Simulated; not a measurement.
# AlAs in GaAs: predicting the transmission of electrons through a thicker layer

Set-up. Plane waves with PAW datasets, PBE. A layer of AlAs (zinc blende 001) is set into GaAs (zinc blende 001), which serves as both leads, on a net of side 4.066 Å (strains of 0.0 % for the lead and +0.4 % for the layer, against typed lattice constants near PBE's), with spacings from relaxations of each crystal; the joins are as laid, not relaxed. T is the transmission of one spin for electrons 0.15 eV into the lead's conduction band (from the first grid energy with a channel), at the zone centre across the current, summed over the channels open there; d is the cell's length less the lead's stretch. The conduction offset, layer less lead, is +0.85 eV between the band edges, whatever their valley.

What is known so far:

| stack (planes) | d (Å) | T |
| --- | --- | --- |
| GaAs 12 / AlAs 2 | 2.86 | 0.906 |
| GaAs 12 / AlAs 6 | 8.57 | 0.431 |
| GaAs 12 / AlAs 8 | 11.42 | 0.267 |

Task: A further stack, GaAs 12 / AlAs 12, has d = 17.12 Å. Fit T ∝ exp(−βd) to the rows shown and predict its T.

**Worked fit.** Take y = ln T: −0.10, −0.84 and −1.32. The means are d = 7.62 Å and y = −0.75; Σ(Δd Δy) = −5.36 and Σ(Δd)² = 38.00, so the slope is −0.141 Å⁻¹ (β = 0.141 Å⁻¹). At d = 17.12 Å, y = −0.75 − 0.141 × 9.50 = −2.09, or T = 0.123.

Check: The run gave T = 0.0821. The prediction is 1.5 times that, too high by 50 %. Step by step the slopes are 0.13, 0.17 and 0.21 Å⁻¹, rising with thickness. How much of this is a real bend and how much error of the rows wasn't traced.

**Limits.** The energy is tied to a grid of 0.05 eV, and to each cell's own Fermi level, so its depth in the band drifts by up to a step between stacks, which bends ln T. Semilocal functionals make gaps too small, often by an eV or more, which enters masses, offsets and β. No spin-orbit coupling. Series are chosen for lead steps under 40 meV (30 for wells), a barrier that blocks and a steady trend in the rows shown; the data set holds 236 series of this kind, and not all pass.

Wall times in the study that this comes from, which may hold more runs than are used here (PBE), all on 4 threads of Arm Neoverse V1, shared host:

| run | formula | atoms | k-mesh | cutoff | wall time |
| --- | --- | --- | --- | --- | --- |
| cell relaxation | GaAs | 4 | 6×6×4 | 420 eV | 6 s |
| SCF and bands | GaAs | 4 | 6×6×4 | 420 eV | 9.4 s |
| cell relaxation | AlAs | 4 | 6×6×4 | 420 eV | 4.3 s |
| SCF and bands | AlAs | 4 | 6×6×4 | 420 eV | 6.7 s |
| SCF and transmission | AlGa6As7 | 14 | 6×6×1 | 420 eV | 37 s |
| SCF and transmission | AlGa2As3 | 18 | 6×6×1 | 420 eV | 59 s |
| SCF and transmission | Al2Ga3As5 | 20 | 6×6×1 | 420 eV | 56 s |
| SCF, transmission and DOS | AlGaAs2 | 24 | 6×6×1 | 420 eV | 78 s |
| align-bands (post-processing) | AlGaAs2 | 24 | – | – | 0.1 s |
| relaxation of atoms | AlGaAs2 | 24 | 6×6×1 | 420 eV | 69 s |
| SCF and transmission | AlGaAs2 | 24 | 6×6×1 | 420 eV | 72 s |
